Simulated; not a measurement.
# Scatterers in a linear Au chain

Wanted: T(E), conductance and thermopower of the chain with each of a few defects.

Program: an electronic-structure code. Level of theory: DFT RPBE, plane waves, PAW; relaxation of a chain's period, in the first sound run; inputs show where later runs differ. Results are calculated unless marked as measured.

### Step 1. Starting point

The cell holds 1 atom: 1 Au. Cell: a = 7.500 Å, b = 7.500 Å, c = 2.530 Å, α = 90.0°, β = 90.0°, γ = 90.0°. Vacuum lies along a and b. The structure's axis is c.

### Step 2. The relaxed wire

Band widths follow the bond lengths, so the chain is relaxed first. The atoms and the third cell vector are free; the box across stays fixed as vacuum. Moments are seeded so that a magnetic state can form if it lies lower. A Fermi-Dirac smearing is set since the result may be a metal. The pressure printed is a third of the stress's trace over the whole box, vacuum included; only the stress along the axis is relaxed.

File input.yaml:

```yaml
crystal:
  lattice:
    - [7.5, 0.0, 0.0]
    - [0.0, 7.5, 0.0]
    - [0.0, 0.0, 2.5296]
  atoms:
    - { symbol: Au, position: [0.5, 0.5, 0.0], spin: 0.5 }
magnetization:
  spin_polarized: true
kpoints:
  mp_grid: { grid: [1, 1, 32] }
scf:
  occupations: { method: fermi_dirac, width: 0.05 }
hamiltonian:
  xc: rpbe
relax:
  cell: { fix: [a, b, alpha, beta, gamma] }
  max_steps: 60
```

The run is started by

```console
$ dft run input.yaml --threads 4 --pin off --max-ram 8192MiB --backend cpu --events-out ev --progress --plain --runs-dir out
```

Numbers of over 12 decimals in the logs are rounded to 6 here.

The log of the run:

```text
Engine: dft, x86_64-unknown-linux-gnu
Pseudopotentials: kind: paw
Pseudopotential: Au, paw, valence charge 19, recommended cutoff 420 eV (normal), Au.paw
Functional definition: RPBE
  parameter kappa = 0.804
  parameter beta = 0.066725
  exchange = rpbe_x(kappa = kappa, mu = beta*pi^2/3)
  correlation = pbe_c(beta = beta)
Crystal: 1 atoms, lattice volume = 142.290 Å³
Basis set: ecut = 420 eV, 2777 PW (Γ), exchange–correlation on 108×108×36 points (8 copies of the dense FFT grid, shifted against one another)
Bands: 14, of which v1, the nominal top of the filled ones, is band 10 counted from 1 (9 counted from 0)
Symmetry: 16 space group operations
Space group: P4/mmm (ITA 123), of the structure as read, at distance tolerance 5.2e-5 Å
Magnetic group: BNS 123.339 (UNI 999), of the structure as read, at distance tolerance 5.2e-5 Å
k-points: 17 of 32
Non-local potential: Au, projectors of the file, l = 0: 3, l = 1: 2, l = 2: 2, l = 3: 1
PAW form: soft (Blöchl's): semilocal exchange-correlation on the pseudo side does not see the compensation charge
PAW frozen core: Au, regenerated for the run's functional, and the local potential with it (the file was generated under x = pbe(κ = 0.804, μ = 0.219515), c = pbe(β = 0.066725))
PAW one-centre angular grid: Au, 590 points (default); XC on 64 Gauss nodes
Initial density: superposition of atomic densities (neutral atoms: chi_scale 0, normalization atom)
Starting moments: Σ|m| = 0.5 μB on 1 of 1 site
Initial wavefunctions: pseudopotential atomic-orbital guess
Functional: x = rpbe, c = pbe(β = 0.066725)
iter 1 solved again at ethr=2.61e-3 eV; its pass at ethr=3.10e-3 eV (dr2=4.96e-1 eV) is discarded
SCF iter   1: F=—  HF=-13162.429939 eV  |F-HF|=—  |Δ(HF+E_count)|=         —  Δρ=1.39e-2 (↑1.39e-2 ↓8.01e-3)  dr2=4.98e-1  dr2_m=6.04e-2  M=0.221 μB ∫|m|=0.229 μB  β_m=0.30  ethr=2.61e-3  ⟨swp⟩=1.0  Hψ=3215  notcnv=0
preconditioner: auto → LDOS  [metal: Δε(μ)=0.078 eV  Ē_g=7.848 eV  σ=0.050 eV  W_gap=0.36  n_scr=20 (ndim 8)  ℏωp=10.3 eV  f_vac=0.721  D(μ)=1.33/eV (n_scr^D=8)]
spin=Collinear: LDOS preconditioning applied to the charge; magnetization (m = ρ↑ − ρ↓) channel mixes plain (no charge-response kernel on spin).
SCF iter   2: F=—  HF=-13162.349564 eV  |F-HF|=—  |Δ(HF+E_count)|=   8.04e-2  Δρ=8.87e-3 (↑8.87e-3 ↓5.42e-3)  dr2=1.52e-1  dr2_m=3.63e-2  M=0.178 μB ∫|m|=0.193 μB  β_m=0.30  ethr=2.61e-3  ⟨swp⟩=2.0  Hψ=624  notcnv=0
preconditioner: auto → Resta (q_TF=auto, 1.951 Å⁻¹)  ε∞=2.6  [insulator: Δε(μ)=0.147 eV  Ē_g=8.105 eV  σ=0.050 eV  W_gap=0.62  n_scr=20 (ndim 8)  ℏωp=10.3 eV  f_vac=0.724  D(μ)=1.16/eV (n_scr^D=8)  ε∞_Penn≈2.6  vacuum switching on, ρ_ref=4.8e-3 e/Å³]
spin=Collinear: Resta preconditioning applied to the charge; magnetization (m = ρ↑ − ρ↓) channel mixes plain (no charge-response kernel on spin).
SCF iter   3: F=—  HF=-13162.323031 eV  |F-HF|=—  |Δ(HF+E_count)|=   2.65e-2  Δρ=6.05e-3 (↑3.94e-3 ↓6.05e-3)  dr2=8.10e-3  dr2_m=3.04e-2  M=0.127 μB ∫|m|=0.129 μB  β_m=0.30  ethr=8.01e-4  ⟨swp⟩=2.0  Hψ=931  notcnv=0
SCF iter   4: F=—  HF=-13162.336936 eV  |F-HF|=—  |Δ(HF+E_count)|=   1.39e-2  Δρ=4.52e-3 (↑4.52e-3 ↓2.06e-3)  dr2=2.39e-2  dr2_m=1.13e-2  M=0.152 μB ∫|m|=0.154 μB  β_m=0.30  ethr=4.26e-5  ⟨swp⟩=2.0  Hψ=976  notcnv=0
SCF iter   5: F=—  HF=-13162.333812 eV  |F-HF|=—  |Δ(HF+E_count)|=   3.12e-3  Δρ=2.68e-3 (↑2.68e-3 ↓2.68e-3)  dr2=1.62e-4  dr2_m=9.30e-3  M=0.120 μB ∫|m|=0.121 μB  β_m=0.30  ethr=4.26e-5  ⟨swp⟩=2.0  Hψ=810  notcnv=0
SCF iter   6: F=—  HF=-13162.335167 eV  |F-HF|=—  |Δ(HF+E_count)|=   1.35e-3  Δρ=2.15e-3 (↑2.15e-3 ↓1.82e-3)  dr2=3.08e-4  dr2_m=5.11e-3  M=0.114 μB ∫|m|=0.115 μB  β_m=0.30  ethr=8.53e-7  ⟨swp⟩=2.0  Hψ=962  notcnv=0
SCF iter   7: F=—  HF=-13162.335818 eV  |F-HF|=—  |Δ(HF+E_count)|=   6.50e-4  Δρ=1.66e-3 (↑1.56e-3 ↓1.66e-3)  dr2=2.96e-5  dr2_m=3.38e-3  M=0.103 μB ∫|m|=0.104 μB  β_m=0.30  ethr=8.53e-7  ⟨swp⟩=2.2  Hψ=810  notcnv=0
Mixer restart at iter 7: flushing history
spin-set hold released at iteration 7 (site moments contracting): the magnetisation degrees of freedom join the quasi-Newton model from the next iteration; the mixer history was flushed
SCF iter   8: F=—  HF=-13162.336261 eV  |F-HF|=—  |Δ(HF+E_count)|=   4.43e-4  Δρ=1.31e-3 (↑1.23e-3 ↓1.31e-3)  dr2=1.83e-5  dr2_m=2.11e-3  M=0.095 μB ∫|m|=0.096 μB  β_m=0.60  ethr=1.56e-7  ⟨swp⟩=1.5  Hψ=571  notcnv=0
SCF iter   9: F=—  HF=-13162.337185 eV  |F-HF|=—  |Δ(HF+E_count)|=   9.24e-4  Δρ=3.77e-4 (↑3.53e-4 ↓3.77e-4)  dr2=6.43e-7  dr2_m=1.74e-4  M=0.062 μB ∫|m|=0.063 μB  β_m=0.82  ethr=9.64e-8  ⟨swp⟩=2.5  Hψ=1058  notcnv=0
SCF iter  10: F=—  HF=-13162.337373 eV  |F-HF|=—  |Δ(HF+E_count)|=   1.88e-4  Δρ=2.02e-4 (↑1.89e-4 ↓2.02e-4)  dr2=3.01e-7  dr2_m=5.00e-5  M=0.042 μB ∫|m|=0.043 μB  β_m=0.91  ethr=3.38e-9  ⟨swp⟩=3.3  Hψ=1100  notcnv=0
SCF iter  11: F=—  HF=-13162.337450 eV  |F-HF|=—  |Δ(HF+E_count)|=   7.70e-5  Δρ=9.35e-5 (↑9.35e-5 ↓1.48e-5)  dr2=1.21e-5  dr2_m=3.14e-6  M=0.012 μB ∫|m|=0.012 μB  β_m=0.70  ethr=1.59e-9  ⟨swp⟩=3.7  Hψ=1362  notcnv=0
SCF iter  12: F=—  HF=-13162.337451 eV  |F-HF|=—  |Δ(HF+E_count)|=   1.12e-6  Δρ=5.48e-5 (↑5.48e-5 ↓2.64e-5)  dr2=8.97e-7  dr2_m=2.02e-6  M=0.009 μB ∫|m|=0.009 μB  β_m=0.85  ethr=1.59e-9  ⟨swp⟩=2.6  Hψ=902  notcnv=0
SCF iter  13: F=—  HF=-13162.337456 eV  |F-HF|=—  |Δ(HF+E_count)|=   4.97e-6  Δρ=1.50e-5 (↑1.50e-5 ↓4.09e-6)  dr2=1.55e-7  dr2_m=1.08e-7  M=0.002 μB ∫|m|=0.002 μB  β_m=0.92  ethr=1.59e-9  ⟨swp⟩=3.1  Hψ=950  notcnv=0
SCF iter  14: F=—  HF=-13162.337456 eV  |F-HF|=—  |Δ(HF+E_count)|=   2.25e-7  Δρ=2.23e-6 (↑2.23e-6 ↓1.35e-6)  dr2=2.82e-9  dr2_m=3.75e-9  M=-0.000 μB ∫|m|=0.000 μB  β_m=0.96  ethr=5.26e-10  ⟨swp⟩=4.6  Hψ=1498  notcnv=0
SCF iter  15: F=—  HF=-13162.337456 eV  |F-HF|=—  |Δ(HF+E_count)|=   1.11e-8  Δρ=6.63e-7 (↑6.63e-7 ↓3.44e-7)  dr2=5.39e-10  dr2_m=2.30e-10  M=-0.000 μB ∫|m|=0.000 μB  β_m=0.98  ethr=1.48e-11  ⟨swp⟩=3.1  Hψ=1267  notcnv=0
SCF iter  16: F=-13162.337456 eV  HF=-13162.337456 eV  |F-HF|=5.46e-12  |Δ(HF+E_count)|=  6.26e-10  Δρ=1.52e-7 (↑1.52e-7 ↓9.26e-8)  dr2=5.06e-12  dr2_m=1.89e-11  M=0.000 μB ∫|m|=0.000 μB  ethr=2.84e-12  ⟨swp⟩=3.0  Hψ=1097  notcnv=0
WARN: the starting moments were not kept: the SCF closed with an absolute magnetisation of 2.7e-5 μB, where they sum to 0.5 μB in size (1 site). That is at most 0.1 of that sum. Measured as dr2_m measures the in/out step, that magnetisation stands 4.9e-10 eV from none, at or under the dr2_threshold of 1.0e-7 eV: it is no larger than a step whose dr2_m would equal this threshold. The system may hold no moment; this SC [...]
[...]
the starting moments were not kept: the SCF closed with an absolute magnetisation of 6.3e-6 μB, where they sum to 0.5 μB in size (1 site). That is at most 0.1 of that sum. Measured as dr2_m measures the in/out step, that magnetisation stands 2.5e-11 eV from none, at or under the dr2_threshold of 1.0e-7 eV: it is no larger than a step whose dr2_m would equal this threshold.
SCF 3 converged in 7 iterations: F = -13162.367275 eV  dr2 = 1.01e-11
relax step   3: F+E_penalty+E_count = -13162.36727482 eV  Δ(F+E_penalty+E_count) = -7.528e-4 eV  max|allowed force component| = 0.000e0 eV/Å  Δτ_max = 0.0000 Å  P = -0.048 GPa  Ω = 147.257 Å³  energy of the carried Pulay correction = -3.439e-4 eV  fix = [a, b, alpha, beta, gamma]  reactions: a -0.098, b -0.098 GPa  (7 SCF iters, dr2 threshold 1.00e-7 eV, accepted)
[...]
relax step   4: F+E_penalty+E_count = -13162.36729089 eV  Δ(F+E_penalty+E_count) = -1.606e-5 eV  max|allowed force component| = 0.000e0 eV/Å  Δτ_max = 0.0000 Å  P = -0.065 GPa  Ω = 147.414 Å³  energy of the carried Pulay correction = -3.547e-4 eV  fix = [a, b, alpha, beta, gamma]  reactions: a -0.098, b -0.098 GPa  (7 SCF iters, dr2 threshold 6.95e-9 eV, accepted)
Initial wavefunctions: pseudopotential atomic-orbital guess (no wavefunctions were taken with the density)
iter 1 solved again at ethr=4.31e-7 eV; its pass at ethr=3.10e-3 eV (dr2=8.19e-5 eV) is discarded
SCF iter   1: F=—  HF=-13162.365929 eV  |F-HF|=—  |Δ(HF+E_count)|=         —  Δρ=6.24e-5 (↑6.24e-5 ↓6.24e-5)  dr2=1.22e-6  dr2_m=7.46e-13  M=-0.000 μB ∫|m|=0.000 μB  β_m=0.30  ethr=4.31e-7  ⟨swp⟩=3.0  Hψ=3908  notcnv=0
preconditioner: auto → Resta (q_TF=auto, 1.939 Å⁻¹)  ε∞=2.6  [insulator: Δε(μ)=0.205 eV  Ē_g=8.038 eV  σ=0.050 eV  W_gap=0.73  n_scr=20 (ndim 8)  ℏωp=10.1 eV  f_vac=0.726  D(μ)=1.33/eV (n_scr^D=8)  ε∞_Penn≈2.6  vacuum switching on, ρ_ref=4.7e-3 e/Å³]
spin=Collinear: Resta preconditioning applied to the charge; magnetization (m = ρ↑ − ρ↓) channel mixes plain (no charge-response kernel on spin).
SCF iter   2: F=—  HF=-13162.366718 eV  |F-HF|=—  |Δ(HF+E_count)|=   7.89e-4  Δρ=4.36e-5 (↑4.36e-5 ↓4.36e-5)  dr2=5.42e-7  dr2_m=3.55e-13  M=-0.000 μB ∫|m|=0.000 μB  β_m=0.60  ethr=6.43e-9  ⟨swp⟩=2.4  Hψ=818  notcnv=0
SCF iter   3: F=—  HF=-13162.367403 eV  |F-HF|=—  |Δ(HF+E_count)|=   6.85e-4  Δρ=3.86e-6 (↑3.86e-6 ↓3.85e-6)  dr2=3.04e-8  dr2_m=1.41e-13  M=-0.000 μB ∫|m|=0.000 μB  β_m=0.60  ethr=2.85e-9  ⟨swp⟩=2.9  Hψ=1032  notcnv=0
SCF iter   4: F=—  HF=-13162.367405 eV  |F-HF|=—  |Δ(HF+E_count)|=   2.21e-6  Δρ=2.24e-6 (↑2.24e-6 ↓2.24e-6)  dr2=1.44e-8  dr2_m=9.09e-14  M=-0.000 μB ∫|m|=0.000 μB  β_m=0.80  ethr=1.60e-10  ⟨swp⟩=2.5  Hψ=784  notcnv=0
SCF iter   5: F=—  HF=-13162.367416 eV  |F-HF|=—  |Δ(HF+E_count)|=   1.04e-5  Δρ=8.13e-7 (↑8.13e-7 ↓8.08e-7)  dr2=4.26e-9  dr2_m=1.53e-14  M=-0.000 μB ∫|m|=0.000 μB  β_m=0.74  ethr=7.57e-11  ⟨swp⟩=2.5  Hψ=860  notcnv=0
SCF iter   6: F=—  HF=-13162.367416 eV  |F-HF|=—  |Δ(HF+E_count)|=   1.10e-7  Δρ=1.20e-7 (↑1.20e-7 ↓1.17e-7)  dr2=1.03e-10  dr2_m=1.16e-14  M=-0.000 μB ∫|m|=0.000 μB  β_m=0.83  ethr=2.24e-11  ⟨swp⟩=2.3  Hψ=666  notcnv=0
SCF iter   7: F=—  HF=-13162.367570 eV  |F-HF|=—  |Δ(HF+E_count)|=   1.54e-4  Δρ=9.10e-7 (↑9.07e-7 ↓9.10e-7)  dr2=1.20e-8  dr2_m=4.32e-15  M=-0.000 μB ∫|m|=0.000 μB  β_m=0.83  ethr=1.00e-12  ⟨swp⟩=4.5  Hψ=1230  notcnv=0
SCF iter   8: F=—  HF=-13162.367570 eV  |F-HF|=—  |Δ(HF+E_count)|=   3.20e-9  Δρ=8.38e-7 (↑8.35e-7 ↓8.38e-7)  dr2=1.02e-8  dr2_m=3.16e-15  M=-0.000 μB ∫|m|=0.000 μB  β_m=0.92  ethr=1.00e-12  ⟨swp⟩=2.1  Hψ=622  notcnv=0
SCF iter   9: F=—  HF=-13162.367570 eV  |F-HF|=—  |Δ(HF+E_count)|=   1.11e-8  Δρ=3.64e-7 (↑3.64e-7 ↓3.64e-7)  dr2=1.93e-9  dr2_m=8.61e-17  M=-0.000 μB ∫|m|=0.000 μB  β_m=0.81  ethr=1.00e-12  ⟨swp⟩=3.4  Hψ=874  notcnv=0
SCF iter  10: F=—  HF=-13162.367570 eV  |F-HF|=—  |Δ(HF+E_count)|=   3.20e-9  Δρ=6.06e-8 (↑6.06e-8 ↓5.99e-8)  dr2=4.86e-11  dr2_m=2.37e-16  M=0.000 μB ∫|m|=0.000 μB  β_m=0.86  ethr=1.00e-12  ⟨swp⟩=2.2  Hψ=672  notcnv=0
SCF iter  11: F=-13162.367570 eV  HF=-13162.367570 eV  |F-HF|=1.46e-11  |Δ(HF+E_count)|=  1.82e-11  Δρ=2.20e-8 (↑2.20e-8 ↓2.15e-8)  dr2=7.01e-12  dr2_m=1.25e-16  M=0.000 μB ∫|m|=0.000 μB  ethr=1.00e-12  ⟨swp⟩=4.1  Hψ=1818  notcnv=0
the starting moments were not kept: the SCF closed with an absolute magnetisation of 2.1e-8 μB, where they sum to 0.5 μB in size (1 site). That is at most 0.1 of that sum. Measured as dr2_m measures the in/out step, that magnetisation stands 2.9e-16 eV from none, at or under the dr2_threshold of 1.0e-11 eV: it is no larger than a step whose dr2_m would equal this threshold.
SCF 5 converged in 11 iterations: F = -13162.367570 eV  dr2 = 7.01e-12
relax step   5: F+E_penalty+E_count = -13162.36756985 eV  Δ(F+E_penalty+E_count) = -2.790e-4 eV  max|allowed force component| = 0.000e0 eV/Å  Δτ_max = 0.0000 Å  P = -0.067 GPa  Ω = 147.414 Å³  fix = [a, b, alpha, beta, gamma]  reactions: a -0.099, b -0.099 GPa  stress off target by 3.07e-3 GPa on what of the cell is left free  SCF on the basis re-selected at this cell (its energy is not comparable with the rows above)  (11 SCF iters)
basis re-selected at this cell: Δ(F+E_penalty+E_count) = -2.790e-4 eV, ΔP = -0.002 GPa vs the last step (what re-selecting the basis moved, of the pressure what is left beyond the Pulay correction that the steps carried, after the strain that the cell walked since its last selection, with what the two solves' SCF thresholds leave and, on support functions, any second-order correction that the steps lacked; it is no measure of the basis error at this ecutwfc). This SCF's stress stands 3.07e-3 GPa from its target on what of the cell is left free (relax.cell.stress_tol is 5.00e-2 GPa) and its largest allowed force component is 0.00e0 eV/Å (relax.f_tol is 1.00e-2 eV/Å): [rest of the remark cut]
SCF converged after 11 iterations
Magnetization: 0.0000 μB (9.5000 up, 9.5000 down)
Absolute magnetization: 0.0000 μB (∫|ρ↑−ρ↓|, with the PAW one-centre terms)
Spin contamination: 0.0000 ħ² per cell (⟨S²⟩ above its minimum at these occupations)
Per-site moments (μB) at R_I (Å): [(1.946708522125976e-8, 1.081039)]
Free energy (F): -13162.367570 eV
Harris-Foulkes:  -13162.367570 eV  (|F-HF|=1.46e-11)
Internal energy: -13162.355183 eV  (E = F + TS)
E sigma→0 (E₀):  -13162.361376 eV
Entropy (-TS):   -0.012387 eV (-12.387 meV/atom)
Fermi energy:    -3.389796 eV
--- Per-component energies (eV) ---
  E_band       = -611.132295
  E_kinetic    = 606.153669
  E_local      = -5644.908977  (includes V_loc(G=0)·N_el)
  E_nonlocal   = 74.657270
  E_hartree    = 2494.431871
  E_xc         = -226.592985
  E_vxc        = -272.239000  (∫ρ·V_xc dr)
  E_paw        = -9722.215343  (= ΣΔE_a)
  E_vpaw       = -363.660723  (= ΣTr[D̂ρ^β])
  E_aug_tail   = 0.001474  (compensation charges beyond the density's cutoff)
  E_ewald      = -743.834957
  E_core_change = -0.047204  (= ΣΔE_core)
  E_smearing   = -0.012387  (= −TS)
  E_closure    = 0.000000  (closes the sum)
  Σ components = -13162.367570   (vs F -13162.367570, Δ=0.00e0)
--- Forces (eV/Å), atoms counted from 1 ---
  atom   1  Au     0.00000000    -0.00000000    -0.00000000
  max |Σ_I F_I| component: 2.02e-28 eV/Å
--- Stress (GPa, compression-positive) ---
       -0.099112      -0.000000       0.000000
       -0.000000      -0.099112       0.000000
        0.000000       0.000000      -0.003070
  P = ⅓ Tr σ = -0.0671 GPa (-0.671 kbar)
--- Relaxed structure (4 steps of the walk, 4 accepted, 1 SCFs on fresh bases) ---
  F+E_penalty+E_count = -13162.36756985 eV   max|allowed force component| = 0.000e0 eV/Å   (the final SCF, on the basis selected at the relaxed cell)
  cell:  # Å, volume = 147.4144 Å³
    - [7.5, 0.0, 0.0]
    - [0.0, 7.5, 0.0]
    - [0.0, 0.0, 2.620701]
  atoms:
    - { symbol: Au, position: [0.5, 0.5, 0.0] }
```

Wall time 13 s (4 threads of Intel Xeon Platinum 8259CL at 2.50GHz (Skylake/Cascade Lake), shared host); peak memory 0.44 GiB; 41 s of CPU time.

The steps of the relaxation:

| step | energy less that of the first step (eV) | largest force component (eV/Å) | pressure (GPa) | volume (Å³) |
| --- | --- | --- | --- | --- |
| 1 | 0.0000 | 0.0000 | 0.60 | 142.29 |
| 2 | -0.0291 | 0.0000 | 0.03 | 146.52 |
| 3 | -0.0298 | 0.0000 | -0.05 | 147.26 |
| 4 | -0.0298 | 0.0000 | -0.06 | 147.41 |
| 5* | -0.0301 | 0.0000 | -0.07 | 147.41 |

Relaxation steps marked * repeat the geometry before them on a plane-wave basis chosen anew for their cell, so energy and pressure can jump there.

| cell as run | before | after | change |
| --- | --- | --- | --- |
| c (Å) | 2.530 | 2.621 | +3.6 % |

Final coordinates:

```xyz
1
Lattice="7.5000 0.0000 0.0000 0.0000 7.5000 0.0000 0.0000 0.0000 2.6207" Properties=species:S:1:pos:R:3
Au    3.7500    3.7500    0.0000
```

Numbers from this step:

- energy at zero smearing: -13162.3614 eV
- cell length along the wire: 2.621 Å

The cell's length comes to 2.621 Å with no moment.

(Part 1 of 5 ends here.)

[Logs are printed without paths, hosts, clocks, repeated set-up lines and the standing remarks that a program may print on its own settings, such as how far it seeks lower states.]

[Hosts, paths, dates, database ids (printed as entryN), source tags and the programs' standing remarks are cut or masked in the printed files.]
